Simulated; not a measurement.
# Work function of Ba(111): what the settings cost and change

Aim: the work function of Ba(111) against thickness and vacuum, with the cost.

Method: plane-wave DFT, PBE, built-in PAW.

## Step 1: Starting point

The cell holds 1 atom: 1 Ba. Its edges and angles: a = 7.099 Å, b = 7.099 Å, c = 18.000 Å, α = 90.0°, β = 90.0°, γ = 60.0°. Vacuum lies along c.

## Step 2: A slab with a gap, setting 1 layer

A work function rests on the faint tail of the density, so the SCF threshold is tight. The slab grows from one layer, at fixed mesh and 18 Å of vacuum; then the vacuum is varied on one slab. Setting: 1 layer. This slab comes out with a gap on the mesh, so it has no work function in the usual sense and stays out of the series.

File input.yaml:

```yaml
crystal:
  lattice:
    - [7.0993520831, 0.0, 0.0]
    - [3.5496760416, 6.1482192544, 0.0]
    - [0.0, 0.0, 18.0]
  atoms:
    - { symbol: Ba, position: [0.6666666667, 0.6666666667, 0.5] }
kpoints:
  mp_grid: { grid: [7, 7, 1] }
hamiltonian:
  xc: pbe
scf:
  occupations: { method: fermi_dirac, width: 0.1 }
  convergence: { dr2_threshold: 1.0e-09 }
efield:
  axis: 3
  dipole_correction: true
  ramp_position: 0.97
  ramp_width: 0.06
output:
  write_potential: true
  write_density: true
  volumetric_format: npy
  elf: true
```

Run with:

```sh
$ dft run input.yaml --threads 2 --pin off --max-ram 3072MiB --backend cpu --events-out ev --progress --plain --runs-dir out
```

Numbers of over 12 decimals in the logs are rounded to 6 here.

Output:

```text
Engine: dft, aarch64-unknown-linux-gnu
Pseudopotentials: kind: paw
Pseudopotential: Ba, paw, valence charge 10, recommended cutoff 420 eV (normal), Ba.paw
Functional definition: PBE
  parameter kappa = 0.804
  parameter beta = 0.066725
  exchange = pbe_x(kappa = kappa, mu = beta*pi^2/3)
  correlation = pbe_c(beta = beta)
Crystal: 1 atoms, lattice volume = 785.671 Å³
Basis set: ecut = 420 eV, 15403 PW (Γ)
Bands: 9, of which v1, the nominal top of the filled ones, is band 5 counted from 1 (4 counted from 0)
Symmetry: 12 space group operations
k-points: 8 of 49
Non-local potential: Ba, projectors of the file, l = 0: 3, l = 1: 2, l = 2: 2, l = 3: 2
PAW form: soft (Blöchl's): semilocal exchange-correlation on the pseudo side does not see the compensation charge
PAW one-centre angular grid: Ba, 194 points (default); XC on 64 Gauss nodes
Initial density: superposition of atomic densities (neutral atoms: chi_scale 0, normalization atom), corrected by the library's trained network
Initial wavefunctions: pseudopotential atomic-orbital guess
Functional: x = pbe(κ = 0.804, μ = 0.219515), c = pbe(β = 0.066725)
SCF iter   1: F=—  HF=-5947.806500 eV  |F-HF|=—  |Δ(HF+E_count)|=         —  Δρ=5.08e-4  dr2=1.56e-2  ethr=1.77e-3  p=-0.000 e·Å  D=-4.59e-16 V/Å  ΔV_dip=0.00 eV  dr2_dipole=3.56e-10  V_vac-E_F(+/−)=2.87/2.87 eV  ⟨swp⟩=9.9  Hψ=1888  notcnv=0
efield: sawtooth ramp at fractional position 0.9700 (set: `efield.ramp_position`, or a place that a band, a saddle search or an elastic batch's reference lends), width 0.0600; the density the first Hamiltonian is built on has a dipole p = -0.000 e·Å; the dipole correction subtracts the counter field D = -4.59e-16 V/Å, which shifts the + side's vacuum level by +0.00 eV against the − side's; the planar-averaged density in the ramp window peaks in size at 8.9e-7 e/Å³
automatic band count: the SCF goes on with 13 bands, as 9 were too few: the levels above may hold too much charge
preconditioner: auto → LDOS  [insulator: Δε(μ)=0.710 eV  Ē_g=1.657 eV  σ=0.100 eV  W_gap=0.93  n_scr=36 (ndim 8)  ℏωp=1.9 eV  f_vac=0.601  D(μ)=0.56/eV (n_scr^D=2)  ε∞_Penn≈2.3  β→1.0]
SCF iter   2: F=—  HF=-5947.811838 eV  |F-HF|=—  |Δ(HF+E_count)|=   5.34e-3  Δρ=1.92e-4  dr2=5.74e-4  ethr=1.56e-4  p=0.000 e·Å  D=4.37e-6 V/Å  ΔV_dip=-0.00 eV  dr2_dipole=8.71e-9  V_vac-E_F(+/−)=2.69/2.69 eV  ⟨swp⟩=2.4  Hψ=215  notcnv=0
SCF iter   3: F=—  HF=-5947.812513 eV  |F-HF|=—  |Δ(HF+E_count)|=   6.75e-4  Δρ=5.47e-5  dr2=7.70e-5  ethr=5.74e-6  p=-0.000 e·Å  D=-2.39e-5 V/Å  ΔV_dip=0.00 eV  dr2_dipole=3.20e-8  V_vac-E_F(+/−)=2.70/2.70 eV  ⟨swp⟩=2.6  Hψ=162  notcnv=0
SCF iter   4: F=—  HF=-5947.812589 eV  |F-HF|=—  |Δ(HF+E_count)|=   7.60e-5  Δρ=1.49e-5  dr2=4.64e-6  ethr=7.70e-7  p=0.000 e·Å  D=5.51e-5 V/Å  ΔV_dip=-0.00 eV  dr2_dipole=1.48e-7  V_vac-E_F(+/−)=2.70/2.70 eV  ⟨swp⟩=3.0  Hψ=186  notcnv=0
SCF iter   5: F=—  HF=-5947.812587 eV  |F-HF|=—  |Δ(HF+E_count)|=   2.17e-6  Δρ=3.92e-6  dr2=5.81e-7  ethr=4.64e-8  p=-0.000 e·Å  D=-5.68e-5 V/Å  ΔV_dip=0.00 eV  dr2_dipole=1.48e-7  V_vac-E_F(+/−)=2.70/2.70 eV  ⟨swp⟩=2.6  Hψ=175  notcnv=0
SCF iter   6: F=—  HF=-5947.812590 eV  |F-HF|=—  |Δ(HF+E_count)|=   3.30e-6  Δρ=1.20e-6  dr2=3.91e-8  ethr=5.81e-9  p=0.000 e·Å  D=1.38e-5 V/Å  ΔV_dip=-0.00 eV  dr2_dipole=8.71e-9  V_vac-E_F(+/−)=2.70/2.70 eV  ⟨swp⟩=2.0  Hψ=167  notcnv=0
SCF iter   7: F=—  HF=-5947.812590 eV  |F-HF|=—  |Δ(HF+E_count)|=  6.53e-10  Δρ=2.95e-7  dr2=1.84e-9  ethr=3.91e-10  p=0.000 e·Å  D=1.87e-6 V/Å  ΔV_dip=-0.00 eV  dr2_dipole=1.68e-10  V_vac-E_F(+/−)=2.70/2.70 eV  ⟨swp⟩=2.0  Hψ=153  notcnv=0
SCF iter   8: F=-5947.812590 eV  HF=-5947.812590 eV  |F-HF|=2.91e-11  |Δ(HF+E_count)|=   1.06e-9  Δρ=5.73e-8  dr2=7.33e-11  ethr=1.00e-11  p=0.000 e·Å  D=2.69e-7 V/Å  ΔV_dip=-0.00 eV  dr2_dipole=2.32e-12  V_vac-E_F(+/−)=2.70/2.70 eV  ⟨swp⟩=4.8  Hψ=331  notcnv=0
SCF 1 converged in 8 iterations: F = -5947.812590 eV  dr2 = 7.33e-11
  greatest PAW one-centre occupation: 0.963 electrons in one spin orbital (limit 2), on the Ba atom at site 0 (counted from 0), in its partial waves of l = 0
WARN: The output density's exchange-correlation potential varies sharply where the density is thin. Do not read a vacuum level from v_tot or v_xc, or from such a field of the output density. On a cell that repeats whose density bears no net charge and no dipole along the vacuum's axis use v_es (v_loc + v_h of the components); under efield.dipole_correction with no amplitude use v_es + v_field, which holds any externa [...]
SCF converged after 8 iterations
Free energy (F): -5947.812590 eV
Harris-Foulkes:  -5947.812590 eV  (|F-HF|=2.91e-11)
Internal energy: -5947.780846 eV  (E = F + TS)
E sigma→0 (E₀):  -5947.796718 eV
Entropy (-TS):   -0.031744 eV (-31.744 meV/atom)
Fermi energy:    -1.838433 eV
Dipole field:    D = -0.000001 V/Å  (p = -0.000003 e·Å, saw-weighted, corrected)
Work function:   Φ+ = 2.7017 eV   Φ− = 2.7017 eV
Levels:          The Fermi level and band energies are counted from a zero that moves with the ramp; work functions are not
--- Per-component energies (eV) ---
  E_band       = -177.900722
  E_kinetic    = 161.302760
  E_local      = -1090.280387  (includes V_loc(G=0)·N_el)
  E_nonlocal   = 56.943731
  E_hartree    = 429.252434
  E_xc         = -162.895141
  E_vxc        = -128.642736  (∫ρ·V_xc dr)
  E_paw        = -5225.723562  (= ΣΔE_a)
  E_vpaw       = -35.728921  (= ΣTr[D̂ρ^β])
  E_aug_tail   = -0.000002  (compensation charges beyond the density's cutoff)
  E_efield     = 0.000000  (sawtooth field / dipole correction)
  E_vefield    = 0.000000  (∫n·V_field dr)
  E_ewald      = -116.380681
  E_smearing   = -0.031744  (= −TS)
  E_closure    = 0.000000  (closes the sum)
  Σ components = -5947.812590   (vs F -5947.812590, Δ=0.00e0)
--- Band table (eV; the first three rows and the last of 8) ---
  k-point 0: bands = [... 1 lower, -17.9231, -17.8897, -17.8897, -2.8929, -1.2958, -1.2106, -1.2106, -1.0343, ... 4 higher]
  k-point 1: bands = [... 1 lower, -17.9230, -17.8899, -17.8898, -2.8071, -1.2841, -1.2486, -1.1605, -1.1382, ... 4 higher]
  k-point 2: bands = [... 1 lower, -17.9230, -17.8903, -17.8899, -2.5693, -1.3324, -1.2477, -1.2450, -1.0679, ... 4 higher]
  k-point 7: bands = [... 1 lower, -17.9230, -17.8904, -17.8902, -2.1061, -1.3982, -1.3185, -1.2583, -1.1810, ... 4 higher]
```

Run time: 15 s. Hardware: 2 threads of Arm Neoverse N1, shared host; peak memory 0.64 GiB; 28 s of CPU time.

Reading the cycles: dr2 is the Hartree energy of the density residual (eV), the measure of convergence; HF is the Harris–Foulkes estimate of the energy, which meets the free energy F at convergence.

Numbers from this step:

```
energy at zero smearing : -5947.7967 eV
```

Running mean over 1.449 Å of the planar mean; the ramp of the sawtooth is left out. The electron's electrostatic potential energy less the Fermi level by z:

z (Å), electron's electrostatic potential energy less the Fermi level (eV) and a bar from the least value:
```
     2.88       2.70 ##############################
     3.31       2.70 ##############################
     3.74       2.70 ##############################
     4.18       2.70 ##############################
     4.61       2.69 ##############################
     5.04       2.68 ##############################
     5.47       2.65 ##############################
     5.90       2.60 #############################
     6.19       2.53 #############################
     6.62       2.36 ############################
     7.06       2.04 ##########################
     7.49       1.41 #####################
     7.92       0.34 ##############
     8.35      -0.91 ######
     8.78      -1.82 
     9.22      -1.82 
     9.65      -0.91 ######
    10.08       0.34 ##############
    10.51       1.41 #####################
    10.94       2.04 ##########################
    11.38       2.36 ############################
    11.81       2.53 #############################
    12.10       2.60 #############################
    12.53       2.65 ##############################
    12.96       2.68 ##############################
    13.39       2.69 ##############################
    13.82       2.70 ##############################
    14.26       2.70 ##############################
    14.69       2.70 ##############################
    15.12       2.70 ##############################
```

Electrostatic potential energy in the ca plane at fractional y = 0.667, with atoms of Ba within 0.2 Å of it. With pseudopotentials it is smooth inside the atoms' cores, unlike the true potential.

Ten even steps from '0' (-19 eV) to '9' (1 eV), each cell a mean:
```
99999999999999999999888899999999999999999999
99999999999999999998776788999999999999999999
99999999999999999987532467899999999999999999
99999999999999999874000026899999999999999999
99999999999999999862000004789999999999999999
99999999999999999861000004789999999999999999
99999999999999999862000005789999999999999999
99999999999999999875100036899999999999999999
99999999999999999987533467899999999999999999
99999999999999999998777788999999999999999999
99999999999999999999988899999999999999999999
99999999999999999999999999999999999999999999
99999999999999999999999999999999999999999999
99999999999999999999999999999999999999999999
99999999999999999999999999999999999999999999
99999999999999999999999999999999999999999999
99999999999999999999999999999999999999999999
```
Columns run along c (18.0 Å; values clipped at the 3rd and 97th percentile), rows up along a (7.1 Å). Atoms in or near the plane, at fractional coordinates: Ba at (0.50, 0.67).

Valence density in the ca plane at fractional y = 0.667, with atoms of Ba within 0.2 Å of it. It is the smooth field of the valence electrons, not physical close to the nuclei.

Ten steps, logarithmic in the rise over the least value, from '0' (0.0 e/Å³) to '9' (1.3 e/Å³), each cell a mean:
```
00000000000000000011222211100000000000000000
00000000000000000112333322110000000000000000
00000000000000001123567643210000000000000000
00000000000000001235899974211000000000000000
00000000000000001247999985311000000000000000
00000000000000011247987996311000000000000000
00000000000000001247999985311000000000000000
00000000000000001235899864211000000000000000
00000000000000001123566542110000000000000000
00000000000000000112233321110000000000000000
00000000000000000011122211100000000000000000
00000000000000000001111111000000000000000000
00000000000000000000011100000000000000000000
00000000000000000000000000000000000000000000
00000000000000000000000000000000000000000000
00000000000000000000111100000000000000000000
00000000000000000001111111000000000000000000
```
Columns run along c (18.0 Å), rows up along a (7.1 Å). Atoms in or near the plane, at fractional coordinates: Ba at (0.50, 0.67).

ELF in the ca plane at fractional y = 0.667, with atoms of Ba within 0.2 Å of it. It is the smooth field of the valence electrons, not physical close to the nuclei.

Ten even steps from '0' (0.00) to '9' (0.97), each cell a mean:
```
00000000000013567764222235777642100000000000
00000000001246888631111112478875310000000000
00000000012578997411366521268998631000000000
00000000024799996214888862148999863100000000
00000000136899995127853784137999974200000000
00000000136899985127810585137999975200000000
00000000136899995126854884137999974200000000
00000000024789996213788862148999863100000000
00000000002478997411355421268998631000000000
00000000000246788631111112578875310000000000
00000000000012467764322245776532000000000000
00000000000000124566655566543210000000000000
00000000000000001233444443210000000000000000
00000000000000000011222221100000000000000000
00000000000000000011222221100000000000000000
00000000000000001234455543211000000000000000
00000000000000134566655566653210000000000000
```
Columns run along c (18.0 Å), rows up along a (7.1 Å). Atoms in or near the plane, at fractional coordinates: Ba at (0.50, 0.67).

The gap is 0.71 eV.

## Step 3: Run, 2 atoms

System of this step: Ba(111). The cell holds 2 atoms: 2 Ba. Its edges and angles: a = 7.099 Å, b = 7.099 Å, c = 19.449 Å, α = 90.0°, β = 90.0°, γ = 60.0°. Vacuum lies along c.

input.yaml, the sections that differ from step 2:

```yaml
crystal:
  lattice:
    - [7.0993520831, 0.0, 0.0]
    - [3.5496760416, 6.1482192544, 0.0]
    - [0.0, 0.0, 19.4491491757]
  atoms:
    - { symbol: Ba, position: [0.6666666667, 0.6666666667, 0.4627451781] }
    - { symbol: Ba, position: [0.0, 0.0, 0.5372548219] }
output:
  write_potential: true
  write_density: true
  volumetric_format: npy
# kpoints, hamiltonian, scf, efield: as in step 2
```

Output:

```text
[...]
Crystal: 2 atoms, lattice volume = 848.924 Å³
Basis set: ecut = 420 eV, 16691 PW (Γ)
Bands: 14, of which v1, the nominal top of the filled ones, is band 10 counted from 1 (9 counted from 0)
Symmetry: 6 space group operations
k-points: 8 of 49 (time reversal used)
[...]
SCF iter   1: F=—  HF=-11896.647705 eV  |F-HF|=—  |Δ(HF+E_count)|=         —  Δρ=8.10e-4  dr2=2.91e-2  ethr=1.77e-3  p=0.000 e·Å  D=1.62e-14 V/Å  ΔV_dip=-0.00 eV  dr2_dipole=8.31e-11  V_vac-E_F(+/−)=2.34/2.34 eV  ⟨swp⟩=13.4  Hψ=2614  notcnv=0
[...]
SCF iter   9: F=-11896.657145 eV  HF=-11896.657145 eV  |F-HF|=8.59e-10  |Δ(HF+E_count)|=   5.13e-9  Δρ=2.06e-7  dr2=7.43e-10  ethr=5.00e-12  p=-0.000 e·Å  D=-7.14e-8 V/Å  ΔV_dip=0.00 eV  dr2_dipole=3.25e-13  V_vac-E_F(+/−)=2.35/2.35 eV  ⟨swp⟩=3.0  Hψ=618  notcnv=0
SCF 1 converged in 9 iterations: F = -11896.657145 eV  dr2 = 7.43e-10
[...]
SCF converged after 9 iterations
Free energy (F): -11896.657145 eV
[...]
Internal energy: -11896.394843 eV  (E = F + TS)
E sigma→0 (E₀):  -11896.525994 eV
Entropy (-TS):   -0.262302 eV (-131.151 meV/atom)
Fermi energy:    -1.000081 eV
Dipole field:    D = -0.000000 V/Å  (p = -0.000002 e·Å, saw-weighted, corrected)
Work function:   Φ+ = 2.3478 eV   Φ− = 2.3478 eV
[...]
--- Band table (eV; the first three rows and the last of 8) ---
  k-point 0: bands = [... 6 lower, -16.0337, -16.0337, -2.7512, -0.8302, -0.6706, -0.6706, -0.5841, -0.5841, ... 4 higher]
  k-point 1: bands = [... 6 lower, -16.0377, -16.0307, -2.6527, -0.8843, -0.7557, -0.6758, -0.5198, -0.4860, ... 4 higher]
  k-point 2: bands = [... 6 lower, -16.0482, -16.0241, -2.3740, -0.9596, -0.8720, -0.6204, -0.6157, -0.3160, ... 4 higher]
  k-point 7: bands = [... 6 lower, -16.0829, -16.0124, -1.7606, -1.3325, -1.0135, -0.6685, -0.5931, -0.4279, ... 4 higher]
```

Elapsed: 22 s, on 2 threads; peak memory 0.71 GiB.

This step gave:

- energy at zero smearing: -11896.5260 eV
- work function, upper face: 2.348 eV

The work function of the upper face is 2.35 eV.

## Step 4: Run, 3 atoms

System of this step: Ba(111). The cell holds 3 atoms: 3 Ba. Cell: a = 7.099 Å, b = 7.099 Å, c = 20.898 Å, α = 90.0°, β = 90.0°, γ = 60.0°. Vacuum lies along c.

input.yaml, the sections that differ from step 3:

```yaml
crystal:
  lattice:
    - [7.0993520831, 0.0, 0.0]
    - [3.5496760416, 6.1482192544, 0.0]
    - [0.0, 0.0, 20.8982983513]
  atoms:
    - { symbol: Ba, position: [0.3333333333, 0.3333333333, 0.4306570731] }
    - { symbol: Ba, position: [0.6666666667, 0.6666666667, 0.5] }
    - { symbol: Ba, position: [0.0, 0.0, 0.5693429269] }
# kpoints, hamiltonian, scf, efield, output: as in step 3
```

Output:

```text
[...]
Crystal: 3 atoms, lattice volume = 912.177 Å³
Basis set: ecut = 420 eV, 17775 PW (Γ)
Bands: 19, of which v1, the nominal top of the filled ones, is band 15 counted from 1 (14 counted from 0)
Symmetry: 6 space group operations
k-points: 8 of 49 (time reversal used)
[...]
k-point 1: bands = [... 11 lower, -15.0810, -2.5028, -0.9167, -0.5862, -0.4781, -0.1310, 0.0466, 0.0741, ... 4 higher]
  k-point 2: bands = [... 11 lower, -15.0763, -2.1922, -0.9140, -0.6642, -0.4694, -0.2902, -0.0311, 0.0444, ... 4 higher]
  k-point 7: bands = [... 11 lower, -15.0810, -1.4957, -1.0923, -1.0310, -0.4581, -0.2262, -0.1713, 0.1497, ... 4 higher]
[key lines of the parts left out:]
SCF converged after 10 iterations
Free energy (F): -17846.338015 eV
Fermi energy:    -0.614686 eV
Dipole field:    D = 0.000000 V/Å  (p = 0.000001 e·Å, saw-weighted, corrected)
Work function:   Φ+ = 2.4347 eV   Φ− = 2.4347 eV
```

Wall time 30 s (2 threads); peak memory 0.79 GiB; 57 s of CPU time.

The work function is 2.435 eV, +0.087 eV from the run “2 layers”, at 1.4 times its CPU time.

## Step 5: A slab with a gap, 4 atoms

System of this step: Ba(111). The cell holds 4 atoms: 4 Ba. Its edges and angles: a = 7.099 Å, b = 7.099 Å, c = 22.347 Å, α = 90.0°, β = 90.0°, γ = 60.0°. Vacuum lies along c.

Setting: 4 layers. This slab comes out with a gap on the mesh, so it has no work function in the usual sense and stays out of the series.

input.yaml, the sections that differ from step 4:

```yaml
crystal:
  lattice:
    - [7.0993520831, 0.0, 0.0]
    - [3.5496760416, 6.1482192544, 0.0]
    - [0.0, 0.0, 22.347447527]
  atoms:
    - { symbol: Ba, position: [0.0, 0.0, 0.4027305574] }
    - { symbol: Ba, position: [0.3333333333, 0.3333333333, 0.4675768525] }
    - { symbol: Ba, position: [0.6666666667, 0.6666666667, 0.5324231475] }
    - { symbol: Ba, position: [0.0, 0.0, 0.5972694426] }
# kpoints, hamiltonian, scf, efield, output: as in step 4
```

Output:

```text
[...]
Crystal: 4 atoms, lattice volume = 975.430 Å³
Basis set: ecut = 420 eV, 19029 PW (Γ)
Bands: 24, of which v1, the nominal top of the filled ones, is band 20 counted from 1 (19 counted from 0)
Symmetry: 6 space group operations
k-points: 8 of 49 (time reversal used)
[...]
k-point 1: bands = [... 16 lower, -2.2258, -0.9217, -0.3362, -0.2194, 0.0785, 0.2731, 0.4018, 0.4311, ... 4 higher]
  k-point 2: bands = [... 16 lower, -1.9056, -0.7874, -0.4899, -0.1311, -0.0406, 0.0310, 0.3749, 0.4777, ... 4 higher]
  k-point 7: bands = [... 16 lower, -1.2069, -0.8249, -0.7185, -0.3551, 0.0237, 0.0358, 0.3997, 0.4402, ... 4 higher]
[key lines of the parts left out:]
SCF converged after 9 iterations
Free energy (F): -23796.108073 eV
Fermi energy:    -0.140672 eV
Dipole field:    D = -0.000000 V/Å  (p = -0.000000 e·Å, saw-weighted, corrected)
Work function:   Φ+ = 2.3615 eV   Φ− = 2.3615 eV
```

Run time: 40 s. Hardware: 2 threads; peak memory 0.9 GiB; 75 s of CPU time.

This step gave:

| Item | Value |
| --- | --- |
| energy at zero smearing | -23795.9707 eV |

The gap is 0.08 eV.

## Step 6: Slab, 5 atoms

System of this step: Ba(111). The cell holds 5 atoms: 5 Ba. Cell: a = 7.099 Å, b = 7.099 Å, c = 23.797 Å, α = 90.0°, β = 90.0°, γ = 60.0°. Vacuum lies along c.

input.yaml, the sections that differ from step 5:

```yaml
crystal:
  lattice:
    - [7.0993520831, 0.0, 0.0]
    - [3.5496760416, 6.1482192544, 0.0]
    - [0.0, 0.0, 23.7965967027]
  atoms:
    - { symbol: Ba, position: [0.6666666667, 0.6666666667, 0.3782053422] }
    - { symbol: Ba, position: [0.0, 0.0, 0.4391026711] }
    - { symbol: Ba, position: [0.3333333333, 0.3333333333, 0.5] }
    - { symbol: Ba, position: [0.6666666667, 0.6666666667, 0.5608973289] }
    - { symbol: Ba, position: [0.0, 0.0, 0.6217946578] }
# kpoints, hamiltonian, scf, efield, output: as in step 5
```

Output:

```text
[...]
Crystal: 5 atoms, lattice volume = 1038.683 Å³
Basis set: ecut = 420 eV, 20365 PW (Γ)
Bands: 30, of which v1, the nominal top of the filled ones, is band 25 counted from 1 (24 counted from 0)
Symmetry: 6 space group operations
k-points: 8 of 49 (time reversal used)
[...]
k-point 0: bands = [... 21 lower, -1.0382, -0.0362, -0.0362, 0.1792, 0.5984, 0.5984, 0.6071, 0.8208, ... 6 higher]
  k-point 1: bands = [... 21 lower, -0.9663, -0.0592, 0.0323, 0.1122, 0.3961, 0.5735, 0.6087, 0.7012, ... 6 higher]
  k-point 2: bands = [... 21 lower, -0.7662, -0.1987, -0.0656, 0.1456, 0.2249, 0.4355, 0.6571, 0.6625, ... 6 higher]
  k-point 7: bands = [... 21 lower, -0.5768, -0.4830, -0.3031, 0.0122, 0.2864, 0.4021, 0.6374, 0.7473, ... 6 higher]
[key lines of the parts left out:]
SCF converged after 10 iterations
Free energy (F): -29745.650075 eV
Fermi energy:    0.195371 eV
Dipole field:    D = 0.000000 V/Å  (p = 0.000000 e·Å, saw-weighted, corrected)
Work function:   Φ+ = 2.4098 eV   Φ− = 2.4098 eV
```

Wall time 53 s (2 threads); peak memory 1 GiB; 1.7 min of CPU time.

The work function of the upper face is 2.41 eV.

(Part 1 of 3 ends here.)

[Logs are printed without paths, hosts, clocks, repeated set-up lines and the standing remarks that a program may print on its own settings, such as how far it seeks lower states.]

[Hosts, paths, dates, database ids (printed as entryN), source tags and the programs' standing remarks are cut or masked in the printed files.]

[Maps of the electrostatic potential energy from the program leave out the sawtooth potential of an applied field or a dipole correction, so their vacuum need not be flat; planar profiles and work functions include it.]
